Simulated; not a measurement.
## Pt(111) / 1 layer Ir(111) / Pt(111): conductance against the smearing width

Aim: how far does the smearing width move the conductance of Pt(111) / 1 layer Ir(111) / Pt(111), and what does each rung cost?

Program: an electronic-structure code. Level of theory: plane-wave DFT, PBE, PAW files; ballistic transport by layer matching (Landauer), zero bias. Results are calculated unless marked as measured.

### 1. The starting structure

The cell holds 9 atoms: 8 Pt and 1 Ir. Its edges and angles: a = 2.773 Å, b = 2.773 Å, c = 20.239 Å, α = 90.0°, β = 90.0°, γ = 120.0°. It derives from Pt and Ir. Regions: lead, 8 atoms (8 Pt); films, 1 atom (1 Ir). The structure is stacked along c, and the current runs across the ab planes.

### 2. Rung 1

This rung of a ladder sets the smearing width to 0.4 eV, coarser than advised. Energies from -0.27 to 0.27 eV in steps of 0.036 eV cover the slope of the Fermi function at 300 K, so the program can form a conductance.

input.yaml reads:

```yaml
crystal:
  lattice:
    - [2.7731313745, 0.0, 0.0]
    - [-1.3865656872, 2.4016022183, 0.0]
    - [0.0, 0.0, 20.2385272598]
  atoms:
    - { symbol: Pt, position: [0.0, 0.0, 0.0559391565] }
    - { symbol: Pt, position: [0.3333333333, 0.6666666667, 0.1678174694] }
    - { symbol: Pt, position: [0.6666666667, 0.3333333333, 0.2796957823] }
    - { symbol: Pt, position: [0.0, 0.0, 0.3915740952] }
    - { symbol: Ir, position: [0.3333333333, 0.6666666667, 0.5] }
    - { symbol: Pt, position: [0.6666666667, 0.3333333333, 0.6084259048] }
    - { symbol: Pt, position: [0.0, 0.0, 0.7203042177] }
    - { symbol: Pt, position: [0.3333333333, 0.6666666667, 0.8321825306] }
    - { symbol: Pt, position: [0.6666666667, 0.3333333333, 0.9440608435] }
kpoints:
  mp_grid: { grid: [13, 13, 2] }
hamiltonian:
  xc: pbe
scf:
  occupations: { method: fermi_dirac, width: 0.4 }
output:
  transmission:
    leads: [[0, 1]]
    kmesh: [20, 20]
    e_range: [-0.27, 0.27]
    de: 0.036
```

Started as:

```sh
dft run input.yaml --threads 4 --pin off --max-ram 8192MiB --backend cpu --events-out ev --progress --plain --runs-dir out
```

Numbers of over 12 decimals in the logs are rounded to 6 here.

Log:

```text
band count auto-derived: 105 (N_el = 161.0; filled up to band 81; 97 by the electrons, moments and atoms)
Engine: dft, aarch64-unknown-linux-gnu
Pseudopotentials: kind: paw
Pseudopotential: Pt, paw, valence charge 18, recommended cutoff 420 eV (normal), Pt.paw
Pseudopotential: Ir, paw, valence charge 17, recommended cutoff 420 eV (normal), Ir.paw
Functional definition: PBE
  parameter kappa = 0.804
  parameter beta = 0.066725
  exchange = pbe_x(kappa = kappa, mu = beta*pi^2/3)
  correlation = pbe_c(beta = beta)
Crystal: 9 atoms, lattice volume = 134.788 Å³
Basis set: ecut = 420 eV, 2647 PW (Γ)
Bands: 105, of which v1, the nominal top of the filled ones, is band 81 counted from 1 (80 counted from 0)
Symmetry: 12 space group operations
Space group: P-3m1 (ITA 164), of the structure as read, at distance tolerance 5.1e-5 Å
k-points: 42 of 338
Non-local potential: Pt, projectors of the file, l = 0: 3, l = 1: 2, l = 2: 2, l = 3: 1
Non-local potential: Ir, projectors of the file, l = 0: 3, l = 1: 2, l = 2: 2, l = 3: 1
PAW form: soft (Blöchl's): semilocal exchange-correlation on the pseudo side does not see the compensation charge
PAW one-centre angular grid: Pt, 590 points (default); XC on 64 Gauss nodes
PAW one-centre angular grid: Ir, 590 points (default); XC on 64 Gauss nodes
Initial density: superposition of atomic densities (neutral atoms: chi_scale 0, normalization atom), corrected by the library's trained network
Initial wavefunctions: pseudopotential atomic-orbital guess
Functional: x = pbe(κ = 0.804, μ = 0.219515), c = pbe(β = 0.066725)
SCF iter   1: F=—  HF=-112121.995144 eV  |F-HF|=—  |Δ(HF+E_count)|=         —  Δρ=7.86e-3  dr2=8.91e-1  ethr=1.77e-3  ⟨swp⟩=5.5  Hψ=15203  notcnv=0  defer=15
preconditioner: auto → Kerker (q_TF=auto, 2.810 Å⁻¹)  [metal: Δε(μ)=0.007 eV  Ē_g=11.528 eV  σ=0.400 eV  W_gap=0.00  n_scr=60 (ndim 8)  ℏωp=30.2 eV  f_vac=0.000  D(μ)=9.67/eV (n_scr^D=112)]
SCF iter   2: F=—  HF=-112121.994126 eV  |F-HF|=—  |Δ(HF+E_count)|=   1.02e-3  Δρ=4.19e-3  dr2=3.25e-1  ethr=5.53e-4  ⟨swp⟩=1.0  Hψ=5086  notcnv=0  defer=10
SCF iter   3: F=—  HF=-112121.992071 eV  |F-HF|=—  |Δ(HF+E_count)|=   2.06e-3  Δρ=4.85e-4  dr2=1.18e-2  ethr=2.02e-4  ⟨swp⟩=1.0  Hψ=4319  notcnv=0  defer=10
SCF iter   4: F=—  HF=-112121.991783 eV  |F-HF|=—  |Δ(HF+E_count)|=   2.88e-4  Δρ=1.66e-4  dr2=8.23e-4  ethr=7.31e-6  ⟨swp⟩=1.0  Hψ=4319  notcnv=0  defer=10
SCF iter   5: F=—  HF=-112121.991765 eV  |F-HF|=—  |Δ(HF+E_count)|=   1.82e-5  Δρ=4.39e-5  dr2=7.22e-6  ethr=5.11e-7  ⟨swp⟩=1.0  Hψ=4319  notcnv=0  defer=10
SCF iter   6: F=—  HF=-112121.991753 eV  |F-HF|=—  |Δ(HF+E_count)|=   1.19e-5  Δρ=1.24e-5  dr2=7.10e-7  ethr=4.48e-9  ⟨swp⟩=1.0  Hψ=4330  notcnv=0  defer=10
SCF iter   7: F=-112121.991753 eV  HF=-112121.991753 eV  |F-HF|=8.34e-8  |Δ(HF+E_count)|=   1.45e-8  Δρ=2.57e-6  dr2=8.92e-8  ethr=6.21e-11  ⟨swp⟩=6.5  Hψ=11984  notcnv=0
SCF 1 converged in 7 iterations: F = -112121.991753 eV  dr2 = 8.92e-8
  greatest PAW one-centre occupation: 1.000 electrons in one spin orbital (limit 2), on the Pt atom at site 5 (counted from 0), in its partial waves of l = 0
transmission: 160 of 1584 steps passed
transmission: 318 of 1584 steps passed
[...]
transmission: 1584 of 1584 steps passed
SCF converged after 7 iterations
Free energy (F): -112121.991753 eV
Harris-Foulkes:  -112121.991753 eV  (|F-HF|=8.34e-8)
Internal energy: -112117.166066 eV  (E = F + TS)
E sigma→0 (E₀):  -112119.578909 eV
Entropy (-TS):   -4.825687 eV (-536.187 meV/atom)
Fermi energy:    23.802554 eV
--- Per-component energies (eV) ---
  E_band       = -1106.236101
  E_kinetic    = 5732.670536
  E_local      = -12756.158914  (includes V_loc(G=0)·N_el)
  E_nonlocal   = 1672.100537
  E_hartree    = 4756.586248
  E_xc         = -2365.542675
  E_vxc        = -2727.389243  (∫ρ·V_xc dr)
  E_paw        = -84856.158850  (= ΣΔE_a)
  E_vpaw       = -2540.635480  (= ΣTr[D̂ρ^β])
  E_aug_tail   = 0.001652  (compensation charges beyond the density's cutoff)
  E_ewald      = -24300.664599
  E_smearing   = -4.825687  (= −TS)
  E_closure    = 0.000000  (closes the sum)
  Σ components = -112121.991753   (vs F -112121.991753, Δ=0.00e0)
--- Band table (eV; the first three rows and the last of 42) ---
  k-point 0: bands = [... 77 lower, 22.0349, 22.2460, 22.2460, 22.6158, 22.6619, 22.7510, 22.7510, 23.0033, ... 20 higher]
  k-point 1: bands = [... 77 lower, 22.1418, 22.1418, 22.2907, 22.2907, 22.5379, 22.5379, 23.2012, 23.2194, ... 20 higher]
  k-point 2: bands = [... 77 lower, 22.0508, 22.1816, 22.2298, 22.3551, 22.5742, 22.5805, 22.9604, 23.2061, ... 20 higher]
  k-point 41: bands = [... 77 lower, 23.4641, 23.5257, 23.6994, 24.1091, 27.3278, 27.3972, 28.3217, 28.4483, ... 20 higher]
--- Transmission ---
  basis      : 61 plane waves across, 36 finite elements along
  points     : 44, standing for a mesh of 20 x 20
  filling    : by the input's occupations and mesh, since the crystals that have channels conduct as metals do. If one of these is a semiconductor, that mesh has misplaced its level
  energies   : 16 from -0.270000 to 0.270000 eV about the Fermi level, 0.036000 eV apart; the leads are filled to 0.000000 eV, and channels, transmission and decay are at 0.018000 eV
  crystal 0  : Pt1, at the sites [0, 1], period 2.2643 Å, over 18.11 Å; its Hamiltonian steps by up to 1.3 meV
    offset         : up to 0.0000 Å between an atom of the period and one for which it stands
    filled         : 147.1 meV over the level at which it is neutral
    channels       : 1.447500e0 a spin
    conductance    : 1.6283e15 S/m² at 300 K; may be off by some 0.0 % by where its bands' edges are placed, 9.2 % from the k-mesh, 23.1 % from the distance to neutral
    slowest decay  : 0.1451 /Å at (0.0000, 0.0000)
  junction   : crystal 0 to crystal 0, 0.70 to 18.67 Å
    transmission   : 8.774720e-1 a spin
    conductance    : 1.0385e15 S/m² at 300 K (1.0763e15 on every other point, 1.0408e15 on every other energy)
    error estimate : 0.2 % from the energy spacing and 0.1 % from band edges of the leads and from resonances (wavevectors taken as independent; lower de), 6.9 % from the k-mesh, 1.6 % from the steps of its leads' Hamiltonians or their offsets (lay more layers), 15.9 % from the distance to neutral
    resistance     : 3.4881e-4 Ω µm² beyond half of each lead's own
```

Elapsed: 32 s, on 4 threads of Arm Neoverse V2, shared host; peak memory 0.8 GiB.

In the SCF lines HF is the Harris–Foulkes energy and dr2 the Hartree energy of the density residual, in eV; the loop may stop once dr2 is under the threshold and the program's other checks hold. Hψ counts applications of the Hamiltonian.

The run finished; it serves as a test, and its numbers are not taken as the result.

### 3. Rung 2

This rung of a ladder sets the smearing width to 0.2 eV, coarser than advised.

input.yaml: that of step 2 with these lines changed.

```diff
@@ -20,3 +20,3 @@
 scf:
-  occupations: { method: fermi_dirac, width: 0.4 }
+  occupations: { method: fermi_dirac, width: 0.2 }
 output:
```

Log:

```text
[...]
Crystal: 9 atoms, lattice volume = 134.788 Å³
Basis set: ecut = 420 eV, 2647 PW (Γ)
Bands: 100, of which v1, the nominal top of the filled ones, is band 81 counted from 1 (80 counted from 0)
Symmetry: 12 space group operations
[...]
k-points: 42 of 338
[...]
SCF iter   1: F=—  HF=-112119.986565 eV  |F-HF|=—  |Δ(HF+E_count)|=         —  Δρ=3.53e-3  dr2=3.67e-2  ethr=1.77e-3  ⟨swp⟩=5.1  Hψ=14222  notcnv=0  defer=56
[...]
SCF iter   7: F=-112119.995388 eV  HF=-112119.995388 eV  |F-HF|=1.45e-8  |Δ(HF+E_count)|=  1.46e-10  Δρ=1.78e-6  dr2=1.74e-8  ethr=6.21e-11  ⟨swp⟩=7.7  Hψ=11171  notcnv=0
SCF 1 converged in 7 iterations: F = -112119.995388 eV  dr2 = 1.74e-8
[...]
transmission: 160 of 1584 steps passed
transmission: 318 of 1584 steps passed
[...]
transmission: 1584 of 1584 steps passed
SCF converged after 7 iterations
Free energy (F): -112119.995388 eV
[...]
Internal energy: -112118.450356 eV  (E = F + TS)
E sigma→0 (E₀):  -112119.222872 eV
Entropy (-TS):   -1.545031 eV (-171.670 meV/atom)
Fermi energy:    23.709994 eV
[...]
--- Band table (eV; the first three rows and the last of 42) ---
  k-point 0: bands = [... 77 lower, 22.0424, 22.2026, 22.2026, 22.6290, 22.6441, 22.7565, 22.7565, 22.9994, ... 15 higher]
  k-point 1: bands = [... 77 lower, 22.1025, 22.1025, 22.2960, 22.2960, 22.5244, 22.5244, 23.1995, 23.2309, ... 15 higher]
  k-point 2: bands = [... 77 lower, 22.0624, 22.1647, 22.2111, 22.3562, 22.5650, 22.5694, 22.9537, 23.2131, ... 15 higher]
  k-point 41: bands = [... 77 lower, 23.4642, 23.5056, 23.6882, 24.0343, 27.3452, 27.3813, 28.3258, 28.4397, ... 15 higher]
--- Transmission ---
  basis      : 61 plane waves across, 36 finite elements along
  points     : 44, standing for a mesh of 20 x 20
[...]
filled         : 35.2 meV over the level at which it is neutral
    channels       : 1.597500e0 a spin
[...]
slowest decay  : 0.0481 /Å at (0.0000, 0.0000)
  junction   : crystal 0 to crystal 0, 0.70 to 18.67 Å
    transmission   : 1.081471e0 a spin
[...]
resistance     : 2.8392e-4 Ω µm² beyond half of each lead's own
```

Run time: 33 s. Hardware: 4 threads; peak memory 0.78 GiB; 1.8 min of CPU time.

The run finished; it serves as a test, and its numbers are not taken as the result.

### 4. Rung 3

This rung of a ladder sets the smearing width to 0.1 eV.

input.yaml: that of step 3 with these lines changed.

```diff
@@ -20,3 +20,3 @@
 scf:
-  occupations: { method: fermi_dirac, width: 0.2 }
+  occupations: { method: fermi_dirac, width: 0.1 }
 output:
```

Log:

```text
[...]
Crystal: 9 atoms, lattice volume = 134.788 Å³
Basis set: ecut = 420 eV, 2647 PW (Γ)
Bands: 97, of which v1, the nominal top of the filled ones, is band 81 counted from 1 (80 counted from 0)
Symmetry: 12 space group operations
[...]
k-points: 42 of 338
[...]
SCF iter   1: F=—  HF=-112119.358073 eV  |F-HF|=—  |Δ(HF+E_count)|=         —  Δρ=5.25e-3  dr2=4.40e-1  ethr=1.77e-3  ⟨swp⟩=5.6  Hψ=13618  notcnv=0  defer=90
[...]
SCF iter   7: F=-112119.363979 eV  HF=-112119.363979 eV  |F-HF|=4.47e-8  |Δ(HF+E_count)|=   7.31e-9  Δρ=2.15e-6  dr2=4.86e-8  ethr=6.21e-11  ⟨swp⟩=7.2  Hψ=9544  notcnv=0
SCF 1 converged in 7 iterations: F = -112119.363979 eV  dr2 = 4.86e-8
[...]
transmission: 160 of 1584 steps passed
transmission: 318 of 1584 steps passed
[...]
transmission: 1584 of 1584 steps passed
SCF converged after 7 iterations
Free energy (F): -112119.363979 eV
[...]
Internal energy: -112118.891779 eV  (E = F + TS)
E sigma→0 (E₀):  -112119.127879 eV
Entropy (-TS):   -0.472200 eV (-52.467 meV/atom)
Fermi energy:    23.683083 eV
[...]
--- Band table (eV; the first three rows and the last of 42) ---
  k-point 0: bands = [... 77 lower, 22.0440, 22.1826, 22.1826, 22.6346, 22.6353, 22.7583, 22.7583, 22.9942, ... 12 higher]
  k-point 1: bands = [... 77 lower, 22.0824, 22.0824, 22.2979, 22.2979, 22.5165, 22.5165, 23.1984, 23.2346, ... 12 higher]
  k-point 2: bands = [... 77 lower, 22.0655, 22.1559, 22.2013, 22.3570, 22.5600, 22.5626, 22.9489, 23.2143, ... 12 higher]
  k-point 41: bands = [... 77 lower, 23.4630, 23.4980, 23.6810, 23.9974, 27.3522, 27.3734, 28.3279, 28.4346, ... 12 higher]
--- Transmission ---
  basis      : 61 plane waves across, 36 finite elements along
  points     : 44, standing for a mesh of 20 x 20
[...]
filled         : 0.5 meV over the level at which it is neutral
    channels       : 1.722500e0 a spin
[...]
slowest decay  : 0.1305 /Å at (0.3500, 0.3000)
  junction   : crystal 0 to crystal 0, 0.70 to 18.67 Å
    transmission   : 1.092728e0 a spin
[...]
resistance     : 2.5869e-4 Ω µm² beyond half of each lead's own
```

It took 33 s on 4 threads; peak memory 0.76 GiB; 1.8 min of CPU time.

Numbers from this step:

```yaml
free_energy: -112119.3640 eV
energy_at_zero_smearing: -112119.1279 eV
fermi_energy: 23.68 eV
cell_area: 6.660 Å²
step_of_the_lead_s_potential: 1.6 meV
ballistic_conductance_of_the_lead: 2.01e15 S/m²
estimated_errors_of_the_lead_s_conductance: 0, 5.8, 0.1 % (band edges, k-mesh, distance from neutral)
lead_conductance_per_cell: 1.725 G₀
conductance_of_the_junction: 1.32e15 S/m²
junction_conductance_per_cell: 1.137 G₀
estimated_errors_of_the_junction_s_conductance: 0.7, 0.5, 5.3, 1.3, 0 % (energy step, band edges, k-mesh, leads' steps, distance from neutral)
area_resistance_that_the_stack_adds_contact_term_taken_off_spin_by_spin: 0.2587 fΩ m²
```

Per spin. The transmission, zone mean by energy, zero at the Fermi level:

| energy (eV) | transmission, zone mean |
| --- | --- |
| -0.270 | 1.37 |
| -0.234 | 1.39 |
| -0.198 | 1.39 |
| -0.162 | 1.39 |
| -0.126 | 1.35 |
| -0.090 | 1.27 |
| -0.054 | 1.22 |
| -0.018 | 1.14 |
| 0.018 | 1.09 |
| 0.054 | 1.13 |
| 0.090 | 1.07 |
| 0.126 | 0.989 |
| 0.162 | 0.923 |
| 0.198 | 0.879 |
| 0.234 | 0.874 |
| 0.270 | 0.799 |

The lead's potential steps by 1.6 meV from period to period, small in itself. The program estimates the junction's conductance to 5.3 % from the k-mesh, 0 % from the leads' distance from neutral and 1.3 % from their steps.

(Part 1 of 2 ends here.)

[Logs are printed without paths, hosts, clocks, repeated set-up lines and the standing remarks that a program may print on its own settings, such as how far it seeks lower states.]

[Hosts, paths, dates, database ids (printed as entryN), source tags and the programs' standing remarks are cut or masked in the printed files.]
